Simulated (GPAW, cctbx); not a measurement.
## What do these deviations say about the bonding?

SnSe, Fm-3m (no. 225), a = 5.9936 Å, b = 5.9936 Å, c = 5.9936 Å, α = 90.00°, β = 90.00°, γ = 90.00°.

| atom | mult. | x | y | z |
| --- | --- | --- | --- | --- |
| Sn1 | 4 | 0 | 0 | 0 |
| Se1 | 4 | 1/2 | 0 | 0 |

The structure was built from the rock-salt structure type, with a starting volume within about 10 % of a database entry's, and then relaxed; it need not be the stable form.

Absolute values of the static structure factors of the conventional cell from DFT (PBE, GPAW) against free spherical atoms, in electrons:

```csv
hkl,d (Å),free atoms,crystal
111,3.460,56.90,56.29
020,2.997,282.84,283.21
022,2.119,255.02,254.80
131,1.807,47.78,48.11
222,1.730,235.89,235.54
040,1.498,221.11,221.43
133,1.375,41.31,41.42
042,1.340,208.98,209.05
242,1.223,198.67,198.67
333,1.153,36.93,36.94
```

**Question.** Which way does charge move, and which reflections show it best?

Project each element's phase sum on the total phase. At low angle |F| should rise if density moves to atoms that scatter in phase and fall if it moves to atoms that scatter against it.

| hkl | Sn in phase | Se in phase | change (e) | (%) |
| --- | --- | --- | --- | --- |
| 111 | +4.0 | -4.0 | -0.61 | -1.1 |
| 020 | +4.0 | +4.0 | +0.36 | +0.1 |
| 022 | +4.0 | +4.0 | -0.23 | -0.1 |
| 131 | +4.0 | -4.0 | +0.32 | +0.7 |
| 222 | +4.0 | +4.0 | -0.36 | -0.2 |
| 040 | +4.0 | +4.0 | +0.32 | +0.1 |
| 133 | +4.0 | -4.0 | +0.11 | +0.3 |
| 042 | +4.0 | +4.0 | +0.07 | 0.0 |

Low-angle reflections that set elements apart and change by more than 0.05 e: 111 and 131. The real-space density gives Voronoi charges Sn +0.23, Se -0.23 e. The signs that these charges predict hold for 111 and fail for 131, so the simple rule can't give the direction here. The reflections see the density near the nuclei and the atoms' change of size and shape; Voronoi cells count what crosses the midplanes.

Run times and hardware (SnSe), on shared hosts:

| program | run | level | atoms | k-mesh | cutoff | hardware | wall time |
| --- | --- | --- | --- | --- | --- | --- | --- |
| GPAW | relaxation | PBE | 2 | 4×4×4 | 570 eV | 4 MPI ranks of Arm Neoverse N1 | 12 s |
| GPAW | SCF and density | PBE | 2 | 6×6×6 | 450 eV | 4 MPI ranks of Arm Neoverse N1 | 7.6 s |
| cctbx | structure factors | – | – | – | – | 1 thread of Arm Neoverse N1 | 0.43 s |

Each time is that of one step. Some steps read the files of earlier runs, which need not all be listed here.

[Outputs are excerpts: Python notices, other lines and further rows are left out; steps that failed or that the build refused (PBEsol, TPSS) are not shown.]

[Logs are printed without paths, hosts, clocks, repeated set-up lines and the standing remarks that a program may print on its own settings, such as how far it seeks lower states.]
